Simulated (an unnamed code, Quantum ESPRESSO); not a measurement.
# Charging In2STe, 1 layer, part 5 of 6

Wanted: the capacitance of In2STe, 1 layer by the effective screening medium.

Quantum ESPRESSO 7.5; plane-wave DFT, PBEsol, GBRV ultrasoft pseudopotentials; geometry by the unnamed code with PAW datasets.

So far. Step 8 (Self-consistent run: charge 0.0898 e): The electrode's potential over the Fermi level goes from 8.082 to 10.297 eV, the far face's from 5.347 to 5.353 eV. Step 8 (Self-consistent run: charge 0.0898 e): Gauss's law asks for a slope of 180.95 q/A = 1.082 eV/Å in the gap; the run gives 1.081.

**10. SCF with pw.x: between two electrodes with a field of -0.004 Ry/bohr**

bc2 puts electrodes at both ends of the cell; esm_efield times the cell length sets the bias between them, and the slab stays neutral.

File bc2.in:

```
&control
  prefix = 'bc2'
  outdir = './out'
  pseudo_dir = './pseudo'
  calculation = 'scf'
  tprnfor = .true.
/
&system
  ibrav = 0
  nat = 4
  ntyp = 3
  ecutwfc = 40
  ecutrho = 200
  occupations = 'smearing'
  smearing = 'fd'
  degauss = 0.004
  assume_isolated = 'esm'
  esm_bc = 'bc2'
  esm_efield = -0.004
/
&electrons
  conv_thr = 1e-07
  mixing_beta = 0.4
  electron_maxstep = 120
  mixing_mode = 'local-TF'
/
ATOMIC_SPECIES
  Te  127.6000  te_pbesol_v1.uspp.F.UPF
  In  114.8180  in_pbesol_v1.4.uspp.F.UPF
  S   32.0600  s_pbesol_v1.4.uspp.F.UPF
CELL_PARAMETERS angstrom
  4.16522127325227 0.00000000000000 -0.00000000000000
  -2.08261063662614 3.60718743501983 0.00000000000000
  -0.00000000000000 0.00000000000000 21.03824446340000
ATOMIC_POSITIONS crystal
  Te  0.333333333333 0.666666666667 -0.127192397131
  In  -0.000000000000 -0.000000000000 -0.056110001897
  In  -0.000000000000 -0.000000000000 0.078171252127
  S   0.333333333333 0.666666666667 0.127192397131
K_POINTS automatic
  18 18 1 0 0 0
```

Started as:

```
OMP_NUM_THREADS=1 mpirun -n 4 pw.x -nk 4 -in bc2.in > bc2.out
```

Output:

```text
[banner, memory and clock lines left out]
Program PWSCF v.7.5 starts
[citation notice left out]

[...]
Message from routine setup:
[...]
bravais-lattice index     =            0
     lattice parameter (alat)  =       7.8711  a.u.
     unit-cell volume          =    2133.1082 (a.u.)^3
     number of atoms/cell      =            4
     number of atomic types    =            3
     number of electrons       =        38.00
     number of Kohn-Sham states=           23
     kinetic-energy cutoff     =      40.0000  Ry
     charge density cutoff     =     200.0000  Ry
     scf convergence threshold =      1.0E-07
     mixing beta               =       0.4000
     number of iterations used =            8  local-TF  mixing
     Exchange-correlation= SLA  PW   PSX  PSC
                           (   1   4  10   8   0   0   0)

     Effective Screening Medium Method
     Boundary Conditions: Metal-Slab-Metal
     total charge in unit cell        =   0.0000
     field strength                   =  -0.0040 Ry/a.u.
     grid points for fit at edges     =        4

[...]
PseudoPot. # 1 for Te read from file:
     ./pseudo/te_pbesol_v1.uspp.F.UPF
     Pseudo is Ultrasoft + core correction, Zval =  6.0
     Generated by new atomic code, or converted to UPF format
     Using radial grid of  891 points,  5 beta functions with:
                l(1) =   0
                l(2) =   0
                l(3) =   1
                l(4) =   1
                l(5) =   2
     Q(r) pseudized with  6 coefficients,  rinner =    1.800   1.800   1.800
                                                       1.800   1.800

     PseudoPot. # 2 for In read from file:
     ./pseudo/in_pbesol_v1.4.uspp.F.UPF
     Pseudo is Ultrasoft + core correction, Zval = 13.0
     Generated by new atomic code, or converted to UPF format
     Using radial grid of  889 points,  6 beta functions with:
                l(1) =   0
                l(2) =   0
                l(3) =   1
                l(4) =   1
                l(5) =   2
                l(6) =   2
     Q(r) pseudized with  6 coefficients,  rinner =    1.400   1.400   1.400
                                                       1.400   1.400

     PseudoPot. # 3 for S  read from file:
     ./pseudo/s_pbesol_v1.4.uspp.F.UPF
     Pseudo is Ultrasoft + core correction, Zval =  6.0
     Generated by new atomic code, or converted to UPF format
     Using radial grid of  907 points,  6 beta functions with:
                l(1) =   0
                l(2) =   0
                l(3) =   1
                l(4) =   1
                l(5) =   2
                l(6) =   2
     Q(r) pseudized with  8 coefficients,  rinner =    1.300   1.300   1.300
                                                       1.300   1.300

     atomic species   valence    mass     pseudopotential
     Te                6.00   127.60000     Te( 1.00)
     In               13.00   114.81800     In( 1.00)
     S                 6.00    32.06000     S ( 1.00)

      6 Sym. Ops. (no inversion) found

[...]
number of k points=    37  Fermi-Dirac smearing, width (Ry)=  0.0040
[...]
Dense  grid:   101873 G-vectors     FFT dimensions: (  36,  36, 180)

     Smooth grid:    72761 G-vectors     FFT dimensions: (  32,  32, 162)

     Initial potential from superposition of free atoms

     starting charge      34.9998, renormalised to      38.0000

     negative rho (up, down):  3.498E-04 0.000E+00
     Starting wfcs are   26 randomized atomic wfcs

     Self-consistent Calculation

     iteration #  1     ecut=    40.00 Ry     beta= 0.40
     Davidson diagonalization with overlap
     ethr =  1.00E-02,  avg # of iterations =  5.1

     negative rho (up, down):  4.997E-04 0.000E+00

     total energy              =    -317.40627250 Ry
     estimated scf accuracy    <       2.25271434 Ry

     iteration #  2     ecut=    40.00 Ry     beta= 0.40
[...]
negative rho (up, down):  4.620E-03 0.000E+00

[...]
total energy              =    -316.32357958 Ry
     estimated scf accuracy    <       1.43249932 Ry

     iteration #  3     ecut=    40.00 Ry     beta= 0.40
[...]
negative rho (up, down):  3.915E-03 0.000E+00

[...]
total energy              =    -316.85724891 Ry
     estimated scf accuracy    <       0.25432409 Ry

     iteration #  4     ecut=    40.00 Ry     beta= 0.40
[...]
negative rho (up, down):  2.484E-03 0.000E+00

[...]
total energy              =    -316.86524467 Ry
     estimated scf accuracy    <       0.12538686 Ry

     iteration #  5     ecut=    40.00 Ry     beta= 0.40
[...]
negative rho (up, down):  1.738E-03 0.000E+00

[...]
total energy              =    -316.88604345 Ry
     estimated scf accuracy    <       0.05445570 Ry

     iteration #  6     ecut=    40.00 Ry     beta= 0.40
[...]
negative rho (up, down):  6.230E-04 0.000E+00

[...]
total energy              =    -316.90282129 Ry
     estimated scf accuracy    <       0.00795897 Ry

[...]
iteration # 18     ecut=    40.00 Ry     beta= 0.40
[...]
negative rho (up, down):  1.171E-04 0.000E+00

[...]
total energy              =    -316.91226856 Ry
     estimated scf accuracy    <       0.00000145 Ry

     iteration # 19     ecut=    40.00 Ry     beta= 0.40
[...]
negative rho (up, down):  1.062E-04 0.000E+00

[...]
total energy              =    -316.91227405 Ry
     estimated scf accuracy    <       0.00000074 Ry

     iteration # 20     ecut=    40.00 Ry     beta= 0.40
[...]
negative rho (up, down):  1.230E-04 0.000E+00

[...]
total energy              =    -316.91226616 Ry
     estimated scf accuracy    <       0.00000056 Ry

     iteration # 21     ecut=    40.00 Ry     beta= 0.40
[...]
negative rho (up, down):  1.370E-04 0.000E+00

[...]
End of self-consistent calculation

          k = 0.0000 0.0000 0.0000 (  9027 PWs)   bands (ev):

   -21.0351 -20.8805 -20.8805 -20.8029 -20.8029 -20.6319 -20.6319 -20.5230
   -20.5230 -20.4870 -19.0693 -17.9123 -12.0271  -9.7967  -8.2523  -8.2523
    -7.0814  -6.6659  -6.6659  -5.8116  -4.0321  -2.4737  -2.4723

          k = 0.0000 0.0642 0.0000 (  9043 PWs)   bands (ev):

   -21.0354 -20.8868 -20.8795 -20.8037 -20.8023 -20.6352 -20.6304 -20.5263
   -20.5232 -20.4821 -19.0465 -17.8838 -12.0156  -9.8142  -8.3875  -8.2814
    -7.0624  -6.9056  -6.7146  -5.6615  -3.8375  -2.6389  -2.4311

[...]
the Fermi energy is    -6.2017 ev

!    total energy              =    -316.91226521 Ry
     estimated scf accuracy    <       0.00000007 Ry
     smearing contrib. (-TS)   =      -0.00000052 Ry
     internal energy E=F+TS    =    -316.91226470 Ry

     The total energy is F=E-TS. E is the sum of the following terms:
     one-electron contribution =   -5388.89925237 Ry
     hartree contribution      =    2701.14423104 Ry
     xc contribution           =     -97.36831476 Ry
     ewald contribution        =    2468.21107139 Ry

     convergence has been achieved in  21 iterations

     negative rho (up, down):  1.370E-04 0.000E+00

     Forces acting on atoms (cartesian axes, Ry/au):

     atom    1 type  1   force =     0.00000000    0.00000000    0.00982027
     atom    2 type  2   force =     0.00000000    0.00000000   -0.00079166
     atom    3 type  2   force =     0.00000000    0.00000000   -0.00063050
     atom    4 type  3   force =     0.00000000    0.00000000   -0.00849069

     Total force =     0.013021     Total SCF correction =     0.001195

[...]
```

Numbers from this step:

```
Fermi energy                                                   : -6.202 eV
slope of the potential below                                   : 0.1217 eV/Å
vacuum line at the lower end of the cell, over the Fermi level : 4.038 eV
slope of the potential above                                   : 0.1218 eV/Å
vacuum line at the upper end of the cell, over the Fermi level : 6.202 eV
```

Electrostatic potential energy of an electron; zero at the Fermi level, which the smearing puts inside the gap. The potential energy, planar mean by z:

z (Å), potential energy, planar mean (eV) and a bar from the least value:
```
    -10.5        4.0 #################
    -10.0        4.1 #################
     -9.5        4.2 #################
     -9.0        4.2 #################
     -8.5        4.3 #################
     -8.0        4.3 #################
     -7.5        4.4 #################
     -7.0        4.5 #################
     -6.5        4.5 #################
     -6.0        4.6 #################
     -5.5        4.6 #################
     -5.0        4.6 #################
     -4.5        4.5 #################
     -4.0        3.6 ################
     -3.5        2.5 ###############
     -3.0       13.0 ############################
     -2.5       14.9 ##############################
     -2.0        0.1 ############
     -1.5       -8.0 ##
     -1.0       -8.1 ##
     -0.5       -2.3 #########
      0.0        2.3 ##############
      0.5        2.1 ##############
      1.0       -2.8 ########
      1.5       -8.6 #
      2.0       -9.3 
      2.5       -9.4 
      3.0       -4.4 ######
      3.5        2.7 ###############
      4.0        4.8 ##################
      4.5        5.3 ##################
      5.0        5.5 ##################
      5.5        5.6 ##################
      6.0        5.7 ###################
      6.5        5.7 ###################
      7.0        5.8 ###################
      7.5        5.8 ###################
      8.0        5.9 ###################
      8.5        6.0 ###################
      9.0        6.0 ###################
      9.5        6.1 ###################
     10.0        6.1 ###################
```

The set field of -0.103 V/Å over 21.0 Å is a bias of 2.16 V; the two ends of the cell differ by 2.16 eV. The slope in the vacuum is 0.122 eV/Å in size, more than the set field: the slab carries little of the applied drop, though its own step of 0.50 eV at zero charge takes up part of the bias.

(Continued in part 6 of 6.)

[Logs are printed without paths, hosts, clocks, repeated set-up lines and the standing remarks that a program may print on its own settings, such as how far it seeks lower states.]

[Hosts, paths, dates, database ids (printed as entryN), source tags and the programs' standing remarks are cut or masked in the printed files.]

[Maps of the electrostatic potential energy from the unnamed code leave out the sawtooth potential of an applied field or a dipole correction, so their vacuum need not be flat; planar profiles and work functions include it.]
